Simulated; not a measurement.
# Thickness series of a CuAu/LiH/CuAu junction, part 4 of 6

How fast does the current through CuAu/LiH/CuAu fall with each added layer? Both electrodes are CuAu L1_0(001); the barrier is LiH rock salt(001) (non-polar). In the first transport cell, after relaxation, the nearest pair of electrode and barrier is Cu–H at 2.75 Å, at a slant, at the lower face and Cu–H at 2.75 Å, at a slant, at the upper one. All share a net of side 2.857 Å, which strains the lower electrode by -0.7 % and the barrier by +0.8 %, against typed lattice constants near PBE's. The first steps treat the bulk electrodes alone.

PBE DFT, plane waves, PAW files (the session's first sound run).

So far, transmission at the Fermi level (a spin, zone mean): step 4 (T(E) of the junction) 0.0353.

**5. Conductance, atomic planes in the barrier 2, gap between the electrodes 6.74 Å**

Level of this step: PBE DFT, plane waves, PAW files; ballistic transmission by layer matching between semi-infinite leads.

System of this step: CuAu/LiH/CuAu. The cell holds 34 atoms: 16 Cu, 14 Au, 2 H and 2 Li. Cell: a = 2.857 Å, b = 2.857 Å, c = 71.899 Å, α = 90.0°, β = 90.0°, γ = 90.0°. Regions: left electrode, 15 atoms (8 Cu and 7 Au); barrier, 4 atoms (2 H and 2 Li); right electrode, 15 atoms (8 Cu and 7 Au). Vacuum lies along c.

The conductance needs T(E) within ten thermal energies of the Fermi level, on steps under 1.5 kT, and a finer mesh (28×28), since the current can rest on few wavevectors.

Input file input.yaml:

```yaml
crystal:
  lattice:
    - [2.857, 0.0, 0.0]
    - [0.0, 2.857, 0.0]
    - [0.0, 0.0, 71.8989743358]
  atoms:
    - { symbol: Cu, position: [0.0, 0.0, 0.0973588297] }
    - { symbol: Au, position: [0.5, 0.5, 0.1228374651] }
    - { symbol: Cu, position: [0.0, 0.0, 0.1483161004] }
    - { symbol: Au, position: [0.5, 0.5, 0.1737947358] }
    - { symbol: Cu, position: [0.0, 0.0, 0.1992733711] }
    - { symbol: Au, position: [0.5, 0.5, 0.2247520064] }
    - { symbol: Cu, position: [0.0, 0.0, 0.2502306418] }
    - { symbol: Au, position: [0.5, 0.5, 0.2757092771] }
    - { symbol: Cu, position: [0.0, 0.0, 0.3011879125] }
    - { symbol: Au, position: [0.5, 0.5, 0.3266665478] }
    - { symbol: Cu, position: [0.0, 0.0, 0.3521451831] }
    - { symbol: Au, position: [0.5, 0.5, 0.3776238185] }
    - { symbol: Cu, position: [0.0, 0.0, 0.4031024538] }
    - { symbol: Au, position: [0.5, 0.5, 0.4285810892] }
    - { symbol: Cu, position: [0.0, 0.0, 0.4531404447] }
    - { symbol: H, position: [0.5, 0.0, 0.4858486783] }
    - { symbol: Li, position: [0.0, 0.5, 0.4862589932] }
    - { symbol: H, position: [0.0, 0.5, 0.5141513184] }
    - { symbol: Li, position: [0.5, 0.0, 0.5137410098] }
    - { symbol: Cu, position: [0.5, 0.5, 0.5468595672] }
    - { symbol: Au, position: [0.0, 0.0, 0.5714189108] }
    - { symbol: Cu, position: [0.5, 0.5, 0.5968975462] }
    - { symbol: Au, position: [0.0, 0.0, 0.6223761815] }
    - { symbol: Cu, position: [0.5, 0.5, 0.6478548169] }
    - { symbol: Au, position: [0.0, 0.0, 0.6733334522] }
    - { symbol: Cu, position: [0.5, 0.5, 0.6988120875] }
    - { symbol: Au, position: [0.0, 0.0, 0.7242907229] }
    - { symbol: Cu, position: [0.5, 0.5, 0.7497693582] }
    - { symbol: Au, position: [0.0, 0.0, 0.7752479936] }
    - { symbol: Cu, position: [0.5, 0.5, 0.8007266289] }
    - { symbol: Au, position: [0.0, 0.0, 0.8262052642] }
    - { symbol: Cu, position: [0.5, 0.5, 0.8516838996] }
    - { symbol: Au, position: [0.0, 0.0, 0.8771625349] }
    - { symbol: Cu, position: [0.5, 0.5, 0.9026411703] }
kpoints:
  mp_grid: { grid: [10, 10, 1] }
scf:
  occupations: { method: fermi_dirac, width: 0.1 }
  max_iter: 150
hamiltonian:
  xc: pbe
output:
  transmission:
    kmesh: [28, 28]
    e_range: [-0.26, 0.27]
    de: 0.0375
    leads: [[6, 8], [26, 28]]
```

The run is started by

```sh
$ dft run input.yaml --threads 4 --pin off --max-ram 10240MiB --backend cpu --events-out ev --progress --plain --runs-dir out
```

Numbers of over 12 decimals in the logs are rounded to 6 here.

The program printed:

```text
[...]
Crystal: 34 atoms, lattice volume = 586.872 Å³
Basis set: ecut = 420 eV, 11517 PW (Γ)
Bands: 347, of which v1, the nominal top of the filled ones, is band 289 counted from 1 (288 counted from 0)
Symmetry: 8 space group operations
[...]
k-points: 36 of 100
[...]
SCF iter   1: F=—  HF=-290534.348578 eV  |F-HF|=—  |Δ(HF+E_count)|=         —  Δρ=2.83e-3  dr2=7.98e-1  ethr=1.77e-3  ⟨swp⟩=5.4  Hψ=44367  notcnv=0  defer=1053
[...]
SCF iter   9: F=-290534.346052 eV  HF=-290534.346052 eV  |F-HF|=7.28e-9  |Δ(HF+E_count)|=   5.49e-8  Δρ=2.43e-6  dr2=3.56e-8  ethr=1.73e-11  ⟨swp⟩=12.7  Hψ=57059  notcnv=0
SCF 1 converged in 9 iterations: F = -290534.346052 eV  dr2 = 3.56e-8
[...]
transmission: 1222 of 12150 steps passed
transmission: 2430 of 12150 steps passed
[...]
transmission: 12150 of 12150 steps passed
SCF converged after 9 iterations
Free energy (F): -290534.346052 eV
[...]
Internal energy: -290533.995966 eV  (E = F + TS)
E sigma→0 (E₀):  -290534.171009 eV
Entropy (-TS):   -0.350086 eV (-10.297 meV/atom)
Fermi energy:    13.038905 eV
[...]
--- Band table (eV; the first three rows and the last of 36) ---
  k-point 0: bands = [... 285 lower, 11.5734, 11.5734, 11.5755, 11.5756, 11.5926, 11.5926, 11.6285, 11.6286, ... 54 higher]
  k-point 1: bands = [... 285 lower, 11.5364, 11.5390, 11.5503, 11.5503, 11.5726, 11.5726, 11.6362, 11.6362, ... 54 higher]
  k-point 2: bands = [... 285 lower, 11.5374, 11.5506, 11.5506, 11.6253, 11.6343, 11.6343, 11.7936, 12.1886, ... 54 higher]
  k-point 35: bands = [... 285 lower, 14.8649, 15.4523, 15.4523, 15.5023, 15.5023, 15.5669, 15.5669, 16.2754, ... 54 higher]
--- Transmission ---
  basis      : 69 plane waves across, 54 finite elements along
  points     : 225, standing for a mesh of 28 x 28
  filling    : by the input's occupations and mesh, since the crystals that have channels conduct as metals do. If one of these is a semiconductor, that mesh has misplaced its level
[...]
crystal 0  : Cu1Au1, at the sites [6, 8], period 3.6638 Å, over 25.65 Å; its Hamiltonian steps by up to 6.0 meV
[...]
filled         : 40.4 meV under the level at which it is neutral
    channels       : 9.247449e-1 a spin
    conductance    : 8.5950e14 S/m² at 300 K; may be off by some 0.0 % by where its bands' edges are placed, 5.1 % from the k-mesh, 0.1 % from the distance to neutral
    slowest decay  : 0.0139 /Å at (0.2857, 0.2857)
[...]
filled         : 40.4 meV under the level at which it is neutral
    channels       : 9.247449e-1 a spin
[...]
slowest decay  : 0.0139 /Å at (0.2857, 0.2857)
  junction   : crystal 0 to crystal 1, 20.04 to 51.86 Å
    transmission   : 1.875364e-1 a spin
    conductance    : 1.7663e14 S/m² at 300 K (1.7234e14 on every other point, 1.7692e14 on every other energy)
    error estimate : 0.2 % from the energy spacing and 0.0 % from band edges of the leads and from resonances (wavevectors taken as independent; lower de), 5.5 % from the k-mesh, 1.0 % from the steps of its leads' Hamiltonians or their offsets (lay more layers), 1.1 % from the distance to neutral
    resistance     : 4.4980e-3 Ω µm² beyond half of each lead's own
```

It took 8.9 min on 4 threads of Arm Neoverse V1, shared host; peak memory 6.8 GiB.

This step gave:

```
free energy                                         : -290534.3461 eV
Fermi energy                                        : 13.04 eV
transmission at the Fermi level (a spin, zone mean) : 0.1875
channels of the lower lead                          : 0.9247
channels of the upper lead                          : 0.9247
ballistic conductance of the lower lead             : 8.60e14 S/m²
ballistic conductance of the upper lead             : 8.60e14 S/m²
junction conductance                                : 1.77e14 S/m²
error estimates by source, in the log's order       : 0.2, 0, 5.5, 1, 1.1 %
resistance-area product beyond the leads            : 0.004498 Ω um²
```

One spin. Table of transmission, zone mean by energy, zero at the Fermi level:

| energy (eV) | transmission, zone mean |
| --- | --- |
| -0.260 | 0.187 |
| -0.223 | 0.191 |
| -0.185 | 0.191 |
| -0.147 | 0.192 |
| -0.110 | 0.187 |
| -0.072 | 0.191 |
| -0.035 | 0.187 |
| 0.003 | 0.188 |
| 0.040 | 0.184 |
| 0.077 | 0.181 |
| 0.115 | 0.183 |
| 0.152 | 0.182 |
| 0.190 | 0.186 |
| 0.228 | 0.188 |
| 0.265 | 0.185 |

One spin. Open channels, zone mean, lower lead = upper lead against energy, zero at the Fermi level:

| energy (eV) | open channels, zone mean, lower lead = upper lead |
| --- | --- |
| -0.260 | 0.874 |
| -0.223 | 0.848 |
| -0.185 | 0.843 |
| -0.147 | 0.858 |
| -0.110 | 0.864 |
| -0.072 | 0.874 |
| -0.035 | 0.894 |
| 0.003 | 0.925 |
| 0.040 | 0.920 |
| 0.077 | 0.899 |
| 0.115 | 0.894 |
| 0.152 | 0.899 |
| 0.190 | 0.915 |
| 0.228 | 0.930 |
| 0.265 | 0.925 |

Transmission over k1 and k2. At 0.0025 eV from the Fermi level; zeros and values more than six decades under the largest are shown at that floor.

log10 of the mean of each cell. Values, 12 rows by 16 columns:
```
-3.8 -2.4 -2.2 -2.4 -2.7 -3.2 -2.4 -2.4 -2.2 -2.4 -2.7 -3.0 -2.6 -2.3 -2.2 -2.8
-3.6 -2.1 -1.8 -1.7 -2.2 -1.1 -0.8 -1.1 -1.1 -1.1 -0.7 -2.7 -1.9 -1.7 -1.9 -2.6
-4.4 -2.4 -1.9 -2.2 -0.9 -0.4 -0.5 -0.5 -0.5 -0.5 -0.5 -0.5 -2.9 -1.9 -2.0 -3.0
-2.7 -3.0 -1.6 -0.8 -0.3 -0.3 -0.3 -0.3 -0.3 -0.3 -0.3 -0.3 -0.4 -1.2 -1.9 -3.3
-3.0 -2.1 -1.0 -0.6 -0.4 -0.3 -0.2 -0.2 -0.2 -0.2 -0.2 -0.3 -0.5 -0.7 -1.3 -2.7
-3.3 -2.3 -1.2 -0.6 -0.4 -0.2 -0.2 -0.2 -0.1 -0.2 -0.2 -0.3 -0.5 -0.8 -1.6 -3.0
-3.3 -2.2 -1.2 -0.6 -0.4 -0.2 -0.2 -0.2 -0.2 -0.2 -0.2 -0.3 -0.5 -0.8 -1.5 -2.9
-2.7 -2.4 -1.0 -0.6 -0.4 -0.3 -0.2 -0.2 -0.2 -0.2 -0.3 -0.3 -0.4 -0.8 -1.3 -2.9
-2.9 -2.7 -2.3 -1.4 -0.4 -0.3 -0.4 -0.3 -0.3 -0.4 -0.4 -0.3 -0.7 -1.9 -2.3 -3.3
-4.3 -2.3 -1.8 -1.8 -2.8 -0.7 -0.6 -0.7 -0.7 -0.7 -0.6 -1.0 -2.2 -1.7 -1.9 -2.8
-3.5 -2.1 -1.9 -1.9 -2.2 -1.4 -1.2 -1.6 -1.7 -1.5 -1.0 -2.6 -2.0 -1.9 -1.9 -2.5
-4.5 -3.0 -2.8 -3.1 -3.1 -2.8 -2.8 -2.7 -2.4 -2.8 -2.8 -2.8 -3.4 -2.9 -2.8 -3.3
```
Columns: k1 (b1) from -0.5 to 0.464; rows upwards: k2 (b2) from -0.5 to 0.464.

G = 1.8e14 S/m² (1/G = 0.00566 Ω µm²). The largest error estimate is 5.5 %, from the mesh across the current. In the worse lead the potential repeats within 6 meV, which the program lets pass. By hand, Landauer's formula with T at one energy: G = (e²/h) ΣT / A = 3.874e-5 S × 0.375 / 8.162 Å² = 1.8e14 S/m², with T summed over both spins. The printed value averages T over the Fermi window and is 0.99 times this.

**6. Conductance on a fine mesh, atomic planes in the barrier 3, gap between the electrodes 8.73 Å**

System of this step: CuAu/LiH/CuAu. The cell holds 36 atoms: 16 Cu, 14 Au, 3 H and 3 Li. Its edges and angles: a = 2.857 Å, b = 2.857 Å, c = 73.888 Å, α = 90.0°, β = 90.0°, γ = 90.0°. Regions: left electrode, 15 atoms (8 Cu and 7 Au); barrier, 6 atoms (3 H and 3 Li); right electrode, 15 atoms (8 Cu and 7 Au). Vacuum lies along c.

Barrier layers are added or taken out in the middle, and the relaxed faces stay.

Input file input.yaml:

```yaml
crystal:
  lattice:
    - [2.857, 0.0, 0.0]
    - [0.0, 2.857, 0.0]
    - [0.0, 0.0, 73.8876036823]
  atoms:
    - { symbol: Cu, position: [0.0, 0.0, 0.09473849] }
    - { symbol: Au, position: [0.5, 0.5, 0.119531387] }
    - { symbol: Cu, position: [0.0, 0.0, 0.144324284] }
    - { symbol: Au, position: [0.5, 0.5, 0.169117181] }
    - { symbol: Cu, position: [0.0, 0.0, 0.193910078] }
    - { symbol: Au, position: [0.5, 0.5, 0.218702975] }
    - { symbol: Cu, position: [0.0, 0.0, 0.243495872] }
    - { symbol: Au, position: [0.5, 0.5, 0.268288769] }
    - { symbol: Cu, position: [0.0, 0.0, 0.2930816661] }
    - { symbol: Au, position: [0.5, 0.5, 0.3178745631] }
    - { symbol: Cu, position: [0.0, 0.0, 0.3426674601] }
    - { symbol: Au, position: [0.5, 0.5, 0.3674603571] }
    - { symbol: Cu, position: [0.0, 0.0, 0.3922532541] }
    - { symbol: Au, position: [0.5, 0.5, 0.4170461511] }
    - { symbol: Cu, position: [0.0, 0.0, 0.44094451] }
    - { symbol: H, position: [0.5, 0.0, 0.4727724261] }
    - { symbol: Li, position: [0.0, 0.5, 0.4731716977] }
    - { symbol: H, position: [0.0, 0.5, 0.5000139804] }
    - { symbol: Li, position: [0.5, 0.0, 0.4999860155] }
    - { symbol: H, position: [0.5, 0.0, 0.5272275707] }
    - { symbol: Li, position: [0.0, 0.5, 0.5268283053] }
    - { symbol: Cu, position: [0.0, 0.0, 0.5590555015] }
    - { symbol: Au, position: [0.5, 0.5, 0.5829538489] }
    - { symbol: Cu, position: [0.0, 0.0, 0.6077467459] }
    - { symbol: Au, position: [0.5, 0.5, 0.6325396429] }
    - { symbol: Cu, position: [0.0, 0.0, 0.6573325399] }
    - { symbol: Au, position: [0.5, 0.5, 0.6821254369] }
    - { symbol: Cu, position: [0.0, 0.0, 0.7069183339] }
    - { symbol: Au, position: [0.5, 0.5, 0.731711231] }
    - { symbol: Cu, position: [0.0, 0.0, 0.756504128] }
    - { symbol: Au, position: [0.5, 0.5, 0.781297025] }
    - { symbol: Cu, position: [0.0, 0.0, 0.806089922] }
    - { symbol: Au, position: [0.5, 0.5, 0.830882819] }
    - { symbol: Cu, position: [0.0, 0.0, 0.855675716] }
    - { symbol: Au, position: [0.5, 0.5, 0.880468613] }
    - { symbol: Cu, position: [0.0, 0.0, 0.90526151] }
kpoints:
  mp_grid: { grid: [10, 10, 1] }
scf:
  occupations: { method: fermi_dirac, width: 0.1 }
  max_iter: 150
hamiltonian:
  xc: pbe
output:
  transmission:
    kmesh: [28, 28]
    e_range: [-0.26, 0.27]
    de: 0.0375
    leads: [[6, 8], [28, 30]]
```

The program printed:

```text
[...]
Crystal: 36 atoms, lattice volume = 603.104 Å³
Basis set: ecut = 420 eV, 11827 PW (Γ)
Bands: 350, of which v1, the nominal top of the filled ones, is band 291 counted from 1 (290 counted from 0)
Symmetry: 4 space group operations
[...]
k-points: 36 of 100
[...]
SCF iter   1: F=—  HF=-290755.726212 eV  |F-HF|=—  |Δ(HF+E_count)|=         —  Δρ=2.82e-3  dr2=6.11e-1  ethr=1.77e-3  ⟨swp⟩=5.4  Hψ=44643  notcnv=0  defer=1076
[...]
SCF iter   9: F=-290755.714514 eV  HF=-290755.714514 eV  |F-HF|=5.61e-8  |Δ(HF+E_count)|=   7.92e-9  Δρ=4.15e-6  dr2=8.24e-8  ethr=1.72e-11  ⟨swp⟩=11.8  Hψ=65753  notcnv=0
SCF 1 converged in 9 iterations: F = -290755.714514 eV  dr2 = 8.24e-8
[...]
transmission: 1284 of 12825 steps passed
transmission: 2565 of 12825 steps passed
[...]
transmission: 12825 of 12825 steps passed
SCF converged after 9 iterations
Free energy (F): -290755.714514 eV
[...]
Internal energy: -290755.363739 eV  (E = F + TS)
E sigma→0 (E₀):  -290755.539127 eV
Entropy (-TS):   -0.350775 eV (-9.744 meV/atom)
Fermi energy:    12.746376 eV
[...]
--- Band table (eV; the first three rows and the last of 36) ---
  k-point 0: bands = [... 287 lower, 11.2801, 11.2823, 11.2823, 11.2999, 11.2999, 11.3150, 11.3357, 11.3357, ... 55 higher]
  k-point 1: bands = [... 287 lower, 11.2433, 11.2574, 11.2574, 11.2793, 11.2793, 11.2821, 11.3435, 11.3435, ... 55 higher]
  k-point 2: bands = [... 287 lower, 11.2441, 11.2576, 11.2576, 11.3416, 11.3416, 11.3728, 11.4914, 11.9359, ... 55 higher]
  k-point 35: bands = [... 287 lower, 14.5729, 14.7048, 14.9130, 15.2085, 15.2090, 15.2722, 15.2748, 15.8721, ... 55 higher]
--- Transmission ---
  basis      : 69 plane waves across, 57 finite elements along
  points     : 225, standing for a mesh of 28 x 28
[...]
filled         : 38.4 meV under the level at which it is neutral
    channels       : 9.298469e-1 a spin
[...]
slowest decay  : 0.0159 /Å at (0.2857, 0.2857)
[...]
filled         : 39.9 meV under the level at which it is neutral
    channels       : 9.298469e-1 a spin
[...]
slowest decay  : 0.0145 /Å at (0.2857, 0.2857)
  junction   : crystal 0 to crystal 1, 19.61 to 53.85 Å
    transmission   : 8.232160e-2 a spin
[...]
resistance     : 1.1619e-2 Ω µm² beyond half of each lead's own
```

The job ended after 15 min (4 threads; peak memory 7.2 GiB; 57 min of CPU time).

Numbers from this step:

```
free energy                                         : -290755.7145 eV
Fermi energy                                        : 12.75 eV
transmission at the Fermi level (a spin, zone mean) : 0.08232
channels of the lower lead                          : 0.9298
channels of the upper lead                          : 0.9298
junction conductance                                : 7.82e13 S/m²
error estimates by source, in the log's order       : 0.2, 0, 4, 0.7, 1.1 %
resistance-area product beyond the leads            : 0.01162 Ω um²
```

One spin. Table of transmission, zone mean by energy, zero at the Fermi level:

| energy (eV) | transmission, zone mean |
| --- | --- |
| -0.260 | 0.0857 |
| -0.223 | 0.0854 |
| -0.185 | 0.0835 |
| -0.147 | 0.0837 |
| -0.110 | 0.0831 |
| -0.072 | 0.0850 |
| -0.035 | 0.0833 |
| 0.003 | 0.0823 |
| 0.040 | 0.0813 |
| 0.077 | 0.0806 |
| 0.115 | 0.0805 |
| 0.152 | 0.0804 |
| 0.190 | 0.0812 |
| 0.228 | 0.0819 |
| 0.265 | 0.0816 |

One spin. Table of open channels, zone mean by energy, zero at the Fermi level:

| energy (eV) | lower lead | upper lead |
| --- | --- | --- |
| -0.260 | 0.858 | 0.874 |
| -0.223 | 0.848 | 0.848 |
| -0.185 | 0.843 | 0.843 |
| -0.147 | 0.858 | 0.858 |
| -0.110 | 0.864 | 0.864 |
| -0.072 | 0.884 | 0.874 |
| -0.035 | 0.894 | 0.894 |
| 0.003 | 0.930 | 0.930 |
| 0.040 | 0.920 | 0.920 |
| 0.077 | 0.899 | 0.899 |
| 0.115 | 0.894 | 0.894 |
| 0.152 | 0.899 | 0.899 |
| 0.190 | 0.915 | 0.915 |
| 0.228 | 0.930 | 0.930 |
| 0.265 | 0.920 | 0.915 |

Transmission over k1 and k2. At 0.0025 eV from the Fermi level; zeros and values more than six decades under the largest are shown at that floor.

log10 of the mean of each cell. Values, 12 rows by 16 columns:
```
-5.1 -3.6 -3.5 -3.8 -4.0 -4.3 -3.4 -3.7 -3.6 -3.6 -3.7 -4.2 -3.9 -3.7 -3.5 -4.0
-4.9 -3.4 -2.7 -2.6 -3.2 -2.0 -1.7 -2.0 -2.0 -2.0 -1.7 -3.9 -2.8 -2.6 -2.9 -4.0
-4.2 -3.9 -2.9 -2.9 -1.4 -0.9 -1.0 -1.0 -1.0 -1.0 -1.0 -1.0 -3.7 -2.8 -3.1 -4.1
-3.4 -4.0 -2.7 -1.4 -0.8 -0.7 -0.6 -0.6 -0.6 -0.6 -0.6 -0.7 -0.9 -1.9 -3.2 -3.8
-3.6 -2.9 -2.0 -1.3 -0.8 -0.6 -0.5 -0.4 -0.4 -0.4 -0.5 -0.6 -1.0 -1.5 -2.6 -3.0
-4.4 -3.6 -2.2 -1.3 -0.8 -0.5 -0.4 -0.3 -0.3 -0.4 -0.4 -0.6 -1.0 -1.6 -2.9 -3.6
-4.2 -3.2 -2.2 -1.3 -0.8 -0.5 -0.4 -0.4 -0.4 -0.4 -0.5 -0.6 -1.0 -1.6 -2.8 -3.3
-3.4 -3.1 -2.1 -1.2 -0.8 -0.6 -0.5 -0.5 -0.5 -0.5 -0.6 -0.7 -0.9 -1.5 -2.6 -3.2
-3.6 -4.0 -3.4 -2.0 -0.8 -0.8 -0.7 -0.7 -0.7 -0.7 -0.8 -0.7 -1.1 -2.6 -3.6 -3.9
-4.4 -3.6 -2.7 -2.6 -3.7 -1.3 -1.3 -1.4 -1.4 -1.4 -1.2 -1.6 -3.0 -2.5 -3.0 -4.2
-5.1 -3.4 -2.9 -3.0 -3.4 -2.5 -2.3 -2.8 -2.8 -2.7 -2.1 -3.9 -3.1 -2.9 -3.0 -3.8
-5.7 -4.2 -4.3 -4.3 -4.0 -4.0 -3.7 -3.9 -3.7 -3.9 -3.8 -4.0 -4.0 -4.4 -4.2 -4.5
```
Columns: k1 (b1) from -0.5 to 0.464; rows upwards: k2 (b2) from -0.5 to 0.464.

G = 7.8e13 S/m² (1/G = 0.0128 Ω µm²), 0.44 times the step before of this kind. The largest error estimate is 4 %, from the mesh across the current. In the worse lead the potential repeats within 6 meV, which the program lets pass.

(Part 4 of 6 ends here.)

[Logs are printed without paths, hosts, clocks, repeated set-up lines and the standing remarks that a program may print on its own settings, such as how far it seeks lower states.]

[Hosts, paths, dates, database ids (printed as entryN), source tags and the programs' standing remarks are cut or masked in the printed files.]
